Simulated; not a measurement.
# Ga2Se2 bilayer (AB) in a perpendicular field

Wanted: the out-of-plane response of the Ga2Se2 bilayer (AB). A positive field points along +c.

Calculated with an electronic-structure code; plane-wave DFT, RPBE-D3(BJ), built-in PAW, in the first sound run; inputs show where later runs differ.

## Step 1: Set-up

The cell holds 8 atoms: 4 Se and 4 Ga. Cell: a = 3.822 Å, b = 3.822 Å, c = 30.238 Å, α = 90.0°, β = 90.0°, γ = 120.0°. Regions: layer 1: Ga2Se2, 4 atoms (2 Se and 2 Ga); layer 2: Ga2Se2, 4 atoms (2 Se and 2 Ga). Vacuum lies along c.

As a file:

```cif
data_structure
_symmetry_space_group_name_H-M 'P 1'
_symmetry_Int_Tables_number 1
_cell_length_a 3.8220
_cell_length_b 3.8220
_cell_length_c 30.2382
_cell_angle_alpha 90.000
_cell_angle_beta 90.000
_cell_angle_gamma 120.000
_cell_volume 382.53
loop_
_atom_site_label
_atom_site_type_symbol
_atom_site_fract_x
_atom_site_fract_y
_atom_site_fract_z
_atom_site_occupancy
Se1 Se 0.33333 0.66667 0.29764 1
Ga2 Ga 0.00000 0.00000 0.33284 1
Ga3 Ga 0.00000 0.00000 0.41353 1
Se4 Se 0.33333 0.66667 0.44874 1
Se5 Se 0.66667 0.33333 0.55126 1
Ga6 Ga 0.33333 0.66667 0.58647 1
Ga7 Ga 0.33333 0.66667 0.66716 1
Se8 Se 0.66667 0.33333 0.70236 1
```

## Step 2: Relaxation

The starting cell is a guess, so the in-plane lattice and the atoms are relaxed first, with the slab cut off from its images along the normal. The program lengthens the vector along the normal by itself, so c and the volume that it reports differ from the typed ones.

input.yaml reads:

```yaml
crystal:
  lattice:
    - [3.822, 0.0, 0.0]
    - [-1.911, 3.3099490933, 0.0]
    - [0.0, 0.0, 30.2382099526]
  atoms:
    - { symbol: Se, position: [0.3333333333, 0.6666666667, 0.2976366661] }
    - { symbol: Ga, position: [0.0, 0.0, 0.3328422054] }
    - { symbol: Ga, position: [0.0, 0.0, 0.4135348127] }
    - { symbol: Se, position: [0.3333333333, 0.6666666667, 0.4487403519] }
    - { symbol: Se, position: [0.6666666667, 0.3333333333, 0.5512596481] }
    - { symbol: Ga, position: [0.3333333333, 0.6666666667, 0.5864651873] }
    - { symbol: Ga, position: [0.3333333333, 0.6666666667, 0.6671577946] }
    - { symbol: Se, position: [0.6666666667, 0.3333333333, 0.7023633339] }
  periodic: [true, true, false]
kpoints:
  mp_grid: { grid: [12, 12, 1] }
hamiltonian:
  xc: rpbe
  dispersion: d3bj
scf:
  occupations: { method: fermi_dirac, width: 0.05 }
  convergence: { dr2_threshold: 1.0e-09 }
relax:
  f_tol: 0.004
  max_steps: 90
  cell: {}
output:
  write_potential: true
  write_density: true
  volumetric_format: npy
```

Run with:

```sh
dft run input.yaml --threads 8 --pin off --max-ram 12288MiB --backend cpu --events-out ev --progress --plain --runs-dir out
```

Numbers of over 12 decimals in the logs are rounded to 6 here.

The log of the run:

```text
Warning: crystal.periodic: the lattice vector that does not repeat stood 0.000° off the slab's normal, 30.238 Å along it as the deck builds it. The run solves the slab on a vector along the normal, 48.276 Å long, with every atom where it was (on the deck's vector they left 18.00 Å outside them, and the widest stretch free of ions among them is 3.10 Å). A fractional position that the run reports is one of the run's ce [...]
Warning: relax.cell: scf.convergence.dr2_threshold = 1e-9 eV is looser than the 1.6176715018e-10 eV advised for a relaxation that steers and ends on the stress (1e-10 eV for each atom of the cell: 8, times the square of relax.cell.stress_2d_tol = 0.05 N/m over 22.2 Å (the atoms' height at the walk's start and 5 Å past either face), 2.248e-2 GPa, over a crystal's default 0.05). What an SCF threshold leaves in a stress goes as its square root, and in the free energy as the threshold itself, and one threshold admits the most on a small cell: [figures from the program's tests cut] Set scf.convergence.dr2_threshold to 1.6176715018e-10 eV or tighter. [rest of the remark cut]
crystal.periodic: the lattice vector that does not repeat stood 0.000° off the slab's normal, 30.238 Å along it as the deck builds it. The run solves the slab on a vector along the normal, 48.276 Å long, with every atom where it was (on the deck's vector they left 18.00 Å outside them, and the widest stretch free of ions among them is 3.10 Å). A fractional position that the run reports is one of the run's cell, which [...]
Engine: dft, aarch64-unknown-linux-gnu
Pseudopotentials: kind: paw
Pseudopotential: Se, paw, valence charge 16, recommended cutoff 420 eV (normal), Se.paw
Pseudopotential: Ga, paw, valence charge 13, recommended cutoff 420 eV (normal), Ga.paw
Functional definition: RPBE
  parameter kappa = 0.804
  parameter beta = 0.066725
  exchange = rpbe_x(kappa = kappa, mu = beta*pi^2/3)
  correlation = pbe_c(beta = beta)
Crystal: 8 atoms, lattice volume = 610.727 Å³
Basis set: ecut = 420 eV, 11921 PW (Γ), exchange–correlation on 54×54×648 points (8 copies of the dense FFT grid, shifted against one another)
Bands: 70, of which v1, the nominal top of the filled ones, is band 58 counted from 1 (57 counted from 0)
Symmetry: 6 space group operations
Space group: P3m1 (ITA 156), of the structure as read, at distance tolerance 8.5e-5 Å
k-points: 19 of 144 (time reversal used)
Non-local potential: Se, projectors of the file, l = 0: 2, l = 1: 2, l = 2: 3, l = 3: 1
Non-local potential: Ga, projectors of the file, l = 0: 2, l = 1: 2, l = 2: 3, l = 3: 1
PAW form: soft (Blöchl's): semilocal exchange-correlation on the pseudo side does not see the compensation charge
PAW frozen core: Se, regenerated for the run's functional, and the local potential with it (the file was generated under x = pbe(κ = 0.804, μ = 0.219515), c = pbe(β = 0.066725))
PAW frozen core: Ga, regenerated for the run's functional, and the local potential with it (the file was generated under x = pbe(κ = 0.804, μ = 0.219515), c = pbe(β = 0.066725))
PAW one-centre angular grid: Se, 590 points (default); XC on 64 Gauss nodes
PAW one-centre angular grid: Ga, 590 points (default); XC on 64 Gauss nodes
Initial density: superposition of atomic densities (neutral atoms: chi_scale 0, normalization atom), corrected by the library's trained network
Initial wavefunctions: pseudopotential atomic-orbital guess
Functional: x = rpbe, c = pbe(β = 0.066725)
SCF iter   1: F=—  HF=-37068.790917 eV  |F-HF|=—  |Δ(HF+E_count)|=         —  Δρ=1.95e-3  dr2=1.13e-2  ethr=1.77e-3  ⟨swp⟩=9.5  Hψ=6456  notcnv=0  defer=14
preconditioner: auto → Resta (q_TF=auto, 2.069 Å⁻¹)  ε∞=1.8  [insulator: Δε(μ)=1.032 eV  Ē_g=14.652 eV  σ=0.050 eV  W_gap=1.00  n_scr=108 (ndim 8)  ℏωp=13.1 eV  f_vac=0.678  D(μ)=0.00/eV (n_scr^D=0)  ε∞_Penn≈1.8  vacuum switching on, ρ_ref=1.6e-2 e/Å³]
SCF iter   2: F=—  HF=-37068.784865 eV  |F-HF|=—  |Δ(HF+E_count)|=   6.05e-3  Δρ=7.22e-4  dr2=3.79e-3  ethr=9.76e-6  ⟨swp⟩=3.4  Hψ=3460  notcnv=0  defer=108
SCF iter   3: F=—  HF=-37068.784035 eV  |F-HF|=—  |Δ(HF+E_count)|=   8.30e-4  Δρ=4.17e-4  dr2=1.59e-3  ethr=3.27e-6  ⟨swp⟩=2.0  Hψ=1950  notcnv=0  defer=108
SCF iter   4: F=—  HF=-37068.784595 eV  |F-HF|=—  |Δ(HF+E_count)|=   5.61e-4  Δρ=2.66e-4  dr2=3.14e-3  ethr=1.37e-6  ⟨swp⟩=3.7  Hψ=2425  notcnv=0  defer=108
SCF iter   5: F=—  HF=-37068.784337 eV  |F-HF|=—  |Δ(HF+E_count)|=   2.58e-4  Δρ=9.56e-5  dr2=4.58e-5  ethr=1.37e-6  ⟨swp⟩=2.1  Hψ=1400  notcnv=0  defer=108
SCF iter   6: F=—  HF=-37068.784373 eV  |F-HF|=—  |Δ(HF+E_count)|=   3.65e-5  Δρ=3.52e-5  dr2=1.51e-5  ethr=3.95e-8  ⟨swp⟩=3.2  Hψ=2529  notcnv=0  defer=108
SCF iter   7: F=—  HF=-37068.784384 eV  |F-HF|=—  |Δ(HF+E_count)|=   1.04e-5  Δρ=1.83e-5  dr2=1.53e-5  ethr=1.30e-8  ⟨swp⟩=2.7  Hψ=2028  notcnv=0  defer=108
SCF iter   8: F=—  HF=-37068.784385 eV  |F-HF|=—  |Δ(HF+E_count)|=   7.94e-7  Δρ=9.88e-6  dr2=1.14e-6  ethr=1.30e-8  ⟨swp⟩=2.7  Hψ=1561  notcnv=0  defer=108
SCF iter   9: F=—  HF=-37068.784493 eV  |F-HF|=—  |Δ(HF+E_count)|=   1.09e-4  Δρ=3.70e-6  dr2=8.30e-8  ethr=9.80e-10  ⟨swp⟩=3.0  Hψ=2275  notcnv=0  defer=110
SCF iter  10: F=—  HF=-37068.784494 eV  |F-HF|=—  |Δ(HF+E_count)|=   1.99e-7  Δρ=1.12e-6  dr2=1.18e-8  ethr=7.16e-11  ⟨swp⟩=3.2  Hψ=2318  notcnv=0  defer=110
SCF iter  11: F=—  HF=-37068.784494 eV  |F-HF|=—  |Δ(HF+E_count)|=   2.16e-8  Δρ=6.19e-7  dr2=6.08e-9  ethr=1.01e-11  ⟨swp⟩=2.7  Hψ=2610  notcnv=0  defer=110
SCF iter  12: F=-37068.784494 eV  HF=-37068.784494 eV  |F-HF|=2.91e-9  |Δ(HF+E_count)|=   2.08e-9  Δρ=1.98e-7  dr2=3.29e-10  ethr=1.00e-12  ⟨swp⟩=8.7  Hψ=9734  notcnv=0
SCF 1 converged in 12 iterations: F = -37068.784494 eV  dr2 = 3.29e-10
  greatest PAW one-centre occupation: 1.000 electrons in one spin orbital (limit 2), on the Se atom at site 3 (counted from 0), in its partial waves of l = 2
relax step   1: F+E_penalty+E_count = -37068.78449360 eV  Δ(F+E_penalty+E_count) = +0.000e0 eV  max|allowed force component| = 6.825e-1 eV/Å  Δτ_max = 0.0000 Å  P = -7.813 N/m  Ω = 610.727 Å³  fix = [c, alpha, beta]  reactions: c -0.000 N/m  (12 SCF iters, accepted)
Crystal: 8 atoms, lattice volume = 567.967 Å³
Basis set: ecut = 420 eV, 11153 PW (Γ), exchange–correlation on 54×54×648 points (8 copies of the dense FFT grid, shifted against one another)
Initial density: handed on by an earlier stage of this run
Initial wavefunctions: those handed on with the density
iter 1 solved again at ethr=1.04e-4 eV; its pass at ethr=3.10e-3 eV (dr2=1.21e-1 eV) is discarded
[...]
SCF iter  14: F=-37069.465922 eV  HF=-37069.465922 eV  |F-HF|=3.64e-11  |Δ(HF+E_count)|=  9.53e-10  Δρ=1.97e-7  dr2=4.27e-10  ethr=1.00e-12  ⟨swp⟩=8.7  Hψ=9691  notcnv=0
SCF 3 converged in 14 iterations: F = -37069.465922 eV  dr2 = 4.27e-10
relax step   3: F+E_penalty+E_count = -37069.46592196 eV  Δ(F+E_penalty+E_count) = -1.446e-1 eV  max|allowed force component| = 5.572e-1 eV/Å  Δτ_max = 0.1941 Å  P = -2.046 N/m  Ω = 538.418 Å³  energy of the carried Pulay correction = +4.830e-3 eV  fix = [c, alpha, beta]  reactions: c -0.000 N/m  (14 SCF iters, accepted)
[...]
relax step   4: F+E_penalty+E_count = -37069.50378843 eV  Δ(F+E_penalty+E_count) = -3.787e-2 eV  max|allowed force component| = 5.208e-2 eV/Å  Δτ_max = 0.0693 Å  P = -0.066 N/m  Ω = 534.565 Å³  energy of the carried Pulay correction = +5.105e-3 eV  fix = [c, alpha, beta]  reactions: c -0.000 N/m  (11 SCF iters, accepted)
[...]
relax step   5: F+E_penalty+E_count = -37069.50397908 eV  Δ(F+E_penalty+E_count) = -1.907e-4 eV  max|allowed force component| = 2.381e-2 eV/Å  Δτ_max = 0.0121 Å  P = +0.032 N/m  Ω = 534.142 Å³  energy of the carried Pulay correction = +5.135e-3 eV  fix = [c, alpha, beta]  reactions: c +0.000 N/m  (11 SCF iters, accepted)
[...]
relax step   6: F+E_penalty+E_count = -37069.50404035 eV  Δ(F+E_penalty+E_count) = -6.127e-5 eV  max|allowed force component| = 3.139e-4 eV/Å  Δτ_max = 0.0030 Å  P = +0.002 N/m  Ω = 534.286 Å³  energy of the carried Pulay correction = +5.125e-3 eV  fix = [c, alpha, beta]  reactions: c +0.000 N/m  (8 SCF iters, accepted)
Basis set: ecut = 420 eV, 10283 PW (Γ), exchange–correlation on 48×48×648 points (8 copies of the dense FFT grid, shifted against one another)
Initial wavefunctions: pseudopotential atomic-orbital guess (no wavefunctions were taken with the density)
iter 1 solved again at ethr=2.55e-7 eV; its pass at ethr=3.10e-3 eV (dr2=2.95e-4 eV) is discarded
SCF iter   1: F=—  HF=-37069.498924 eV  |F-HF|=—  |Δ(HF+E_count)|=         —  Δρ=8.68e-5  dr2=1.32e-5  ethr=2.55e-7  ⟨swp⟩=5.2  Hψ=11625  notcnv=0
preconditioner: auto → Resta (q_TF=auto, 2.115 Å⁻¹)  ε∞=1.9  [insulator: Δε(μ)=1.559 eV  Ē_g=14.891 eV  σ=0.050 eV  W_gap=1.00  n_scr=86 (ndim 8)  ℏωp=14.0 eV  f_vac=0.679  D(μ)=0.00/eV (n_scr^D=0)  ε∞_Penn≈1.9  vacuum switching on, ρ_ref=1.6e-2 e/Å³]
SCF iter   2: F=—  HF=-37069.499005 eV  |F-HF|=—  |Δ(HF+E_count)|=   8.09e-5  Δρ=7.87e-5  dr2=1.41e-5  ethr=1.14e-8  ⟨swp⟩=3.3  Hψ=2939  notcnv=0
SCF iter   3: F=—  HF=-37069.499011 eV  |F-HF|=—  |Δ(HF+E_count)|=   5.38e-6  Δρ=1.08e-5  dr2=7.41e-7  ethr=1.14e-8  ⟨swp⟩=2.3  Hψ=2200  notcnv=0
SCF iter   4: F=—  HF=-37069.499117 eV  |F-HF|=—  |Δ(HF+E_count)|=   1.06e-4  Δρ=4.03e-6  dr2=5.45e-7  ethr=6.39e-10  ⟨swp⟩=2.8  Hψ=2596  notcnv=0
SCF iter   5: F=—  HF=-37069.499116 eV  |F-HF|=—  |Δ(HF+E_count)|=   7.57e-8  Δρ=2.00e-6  dr2=7.51e-8  ethr=4.70e-10  ⟨swp⟩=2.2  Hψ=1516  notcnv=0
SCF iter   6: F=—  HF=-37069.499116 eV  |F-HF|=—  |Δ(HF+E_count)|=   1.83e-9  Δρ=1.23e-6  dr2=1.88e-8  ethr=6.47e-11  ⟨swp⟩=3.2  Hψ=2362  notcnv=0
SCF iter   7: F=—  HF=-37069.499116 eV  |F-HF|=—  |Δ(HF+E_count)|=   2.82e-9  Δρ=5.47e-7  dr2=1.97e-9  ethr=1.62e-11  ⟨swp⟩=2.1  Hψ=1688  notcnv=0
SCF iter   8: F=-37069.499116 eV  HF=-37069.499116 eV  |F-HF|=1.16e-10  |Δ(HF+E_count)|=  5.53e-10  Δρ=2.15e-7  dr2=6.51e-10  ethr=1.00e-12  ⟨swp⟩=13.5  Hψ=10538  notcnv=0
SCF 7 converged in 8 iterations: F = -37069.499116 eV  dr2 = 6.51e-10
relax step   7: F+E_penalty+E_count = -37069.49911643 eV  Δ(F+E_penalty+E_count) = +4.924e-3 eV  max|allowed force component| = 3.682e-4 eV/Å  Δτ_max = 0.0000 Å  P = -0.010 N/m  Ω = 534.286 Å³  fix = [c, alpha, beta]  reactions: c -0.000 N/m  stress off target by 1.05e-2 N/m on what of the cell is left free  SCF on the basis re-selected at this cell (its energy is not comparable with the rows above)  (8 SCF iters)
basis re-selected at this cell: Δ(F+E_penalty+E_count) = +4.924e-3 eV, ΔP = -0.012 N/m vs the last step (what re-selecting the basis moved, of the pressure what is left beyond the Pulay correction that the steps carried, after the strain that the cell walked since its last selection, with what the two solves' SCF thresholds leave and, on support functions, any second-order correction that the steps lacked; it is no measure of the basis error at this ecutwfc). The dense FFT grid was sized anew with the basis: this SCF ran on 24×24×324 points, the steps before it on 27×27×324, so part of this shift can come from that change (see relax.cell in the input reference). [rest of the remark cut]
SCF converged after 8 iterations
Free energy (F): -37069.499116 eV
Harris-Foulkes:  -37069.499116 eV  (|F-HF|=1.16e-10)
Internal energy: -37069.499116 eV  (E = F + TS)
E sigma→0 (E₀):  -37069.499116 eV
Entropy (-TS):   -0.000000 eV (-0.000 meV/atom)
Fermi energy:    -4.326406 eV
--- Per-component energies (eV) ---
  E_band       = -3281.733631
  E_kinetic    = 946.384227
  E_local      = -814010.948321  (includes V_loc(G=0)·N_el)
  E_nonlocal   = -693.396015
  E_hartree    = 405928.115028
  E_xc         = -699.477618
  E_vxc        = -630.768628  (∫ρ·V_xc dr)
  E_paw        = -15640.333121  (= ΣΔE_a)
  E_vpaw       = -749.245044  (= ΣTr[D̂ρ^β])
  E_aug_tail   = -0.002792  (compensation charges beyond the density's cutoff)
  E_ewald      = 387112.948796
  E_disp       = -11.194626  (pairwise vdW)
  E_core_change = -1.594675  (= ΣΔE_core)
  E_smearing   = -0.000000  (= −TS)
  E_closure    = 0.000000  (closes the sum)
  Σ components = -37069.499116   (vs F -37069.499116, Δ=0.00e0)
--- Forces (eV/Å), atoms counted from 1 ---
  atom   1  Se     0.00000000     0.00000000     0.00036836
  atom   2  Ga    -0.00000000    -0.00000000     0.00030357
  atom   3  Ga    -0.00000000    -0.00000000    -0.00008811
  atom   4  Se     0.00000000     0.00000000    -0.00021127
  atom   5  Se     0.00000000     0.00000000     0.00024728
  atom   6  Ga    -0.00000000    -0.00000000     0.00004084
  atom   7  Ga    -0.00000000    -0.00000000    -0.00032745
  atom   8  Se     0.00000000     0.00000000    -0.00033194
  max |Σ_I F_I| component: 1.29e-6 eV/Å
--- 2D stress c σ (N/m, compression-positive) ---
       -0.010491      -0.000000      -0.000000
       -0.000000      -0.010491      -0.000000
       -0.000000      -0.000000      -0.000000
  P = ½ c Tr σ = -0.0105 N/m
--- Band table (eV; the first three rows and the last of 19) ---
  k-point 0: bands = [... 54 lower, -5.6405, -5.5579, -5.5579, -5.2820, -2.7567, -2.0249, -1.5687, -1.5502, ... 8 higher]
  k-point 1: bands = [... 54 lower, -5.8502, -5.7705, -5.6706, -5.1357, -2.2633, -1.7324, -1.2920, -1.1358, ... 8 higher]
  k-point 2: bands = [... 54 lower, -6.1828, -6.1033, -5.9563, -5.2101, -1.9933, -1.8352, -1.6945, -1.3275, ... 8 higher]
  k-point 18: bands = [... 54 lower, -7.5516, -7.4099, -7.2951, -6.9146, -3.5766, -3.2582, -2.0720, -2.0568, ... 8 higher]
  the weakly bound empty levels are not read free of the cell's end (no_gap_told)
--- Relaxed structure (6 steps of the walk, 6 accepted, 1 SCFs on fresh bases) ---
  F+E_penalty+E_count = -37069.49911643 eV   max|allowed force component| = 3.682e-4 eV/Å   (the final SCF, on the basis selected at the relaxed cell)
  cell:  # Å, volume = 534.2862 Å³
    - [3.574820, 0, 0]
    - [-1.787410, 3.095885, 0]
    - [0, 0, 48.276420]
  atoms:
    - { symbol: Se, position: [0.333333, 0.666667, 0.186898] }
    - { symbol: Ga, position: [3.4444174315716116e-17, -6.245004513678064e-17, 0.212608] }
    - { symbol: Ga, position: [3.2469153091668943e-17, -6.245004513678064e-17, 0.261931] }
    - { symbol: Se, position: [0.333333, 0.666667, 0.287542] }
    - { symbol: Se, position: [0.666667, 0.333333, 0.338721] }
    - { symbol: Ga, position: [0.333333, 0.666667, 0.364450] }
    - { symbol: Ga, position: [0.333333, 0.666667, 0.413781] }
    - { symbol: Se, position: [0.666667, 0.333333, 0.439492] }
```

Run time: 83 s. Hardware: 8 threads of Arm Neoverse V2, shared host; peak memory 2.1 GiB.

The steps of the relaxation:

| step | energy less that of the first step (eV) | largest force component (eV/Å) | volume (Å³) |
| --- | --- | --- | --- |
| 1 | 0.0000 | 0.6825 | 610.73 |
| 2 | -0.5368 | 0.3511 | 567.97 |
| 3 | -0.6814 | 0.5572 | 538.42 |
| 4 | -0.7193 | 0.0521 | 534.57 |
| 5 | -0.7195 | 0.0238 | 534.14 |
| 6 | -0.7195 | 0.0003 | 534.29 |
| 7* | -0.7146 | 0.0004 | 534.29 |

Relaxation steps marked * repeat the geometry before them on a plane-wave basis chosen anew for their cell, so energy and pressure can jump there.

Forces are held to the 6 operations that the run works with; a distortion that breaks them can't arise in this run.

| cell as run | before | after | change |
| --- | --- | --- | --- |
| a (Å) | 3.822 | 3.575 | -6.5 % |
| b (Å) | 3.822 | 3.575 | -6.5 % |

The atoms that moved most (Å, along periodic axes as changes of fractional coordinates times the final cell, across vacuum about the mean position):

| atom | dx | dy | dz | length |
| --- | --- | --- | --- | --- |
| Se5 | 0.000 | 0.000 | -0.317 | 0.317 |
| Se4 | 0.000 | 0.000 | 0.312 | 0.312 |
| Ga2 | 0.000 | 0.000 | 0.199 | 0.199 |
| Ga7 | 0.000 | 0.000 | -0.198 | 0.198 |
| Ga3 | 0.000 | 0.000 | 0.141 | 0.141 |
| Ga6 | 0.000 | 0.000 | -0.139 | 0.139 |
| Se1 | 0.000 | 0.000 | 0.023 | 0.023 |
| Se8 | 0.000 | 0.000 | -0.021 | 0.021 |

Final coordinates:

```cif
data_structure
_symmetry_space_group_name_H-M 'P 1'
_symmetry_Int_Tables_number 1
_cell_length_a 3.5748
_cell_length_b 3.5748
_cell_length_c 48.2764
_cell_angle_alpha 90.000
_cell_angle_beta 90.000
_cell_angle_gamma 120.000
_cell_volume 534.29
loop_
_atom_site_label
_atom_site_type_symbol
_atom_site_fract_x
_atom_site_fract_y
_atom_site_fract_z
_atom_site_occupancy
Se1 Se 0.33333 0.66667 0.18690 1
Ga2 Ga 0.00000 0.00000 0.21261 1
Ga3 Ga 0.00000 0.00000 0.26193 1
Se4 Se 0.33333 0.66667 0.28754 1
Se5 Se 0.66667 0.33333 0.33872 1
Ga6 Ga 0.33333 0.66667 0.36445 1
Ga7 Ga 0.33333 0.66667 0.41378 1
Se8 Se 0.66667 0.33333 0.43949 1
```

The lattice constant a goes from 3.822 to 3.575 Å.

(Continued in part 2 of 4.)

[Logs are printed without paths, hosts, clocks, repeated set-up lines and the standing remarks that a program may print on its own settings, such as how far it seeks lower states.]

[Hosts, paths, dates, database ids (printed as entryN), source tags and the programs' standing remarks are cut or masked in the printed files.]

[Maps of the electrostatic potential energy from the program leave out the sawtooth potential of an applied field or a dipole correction, so their vacuum need not be flat; planar profiles and work functions include it.]
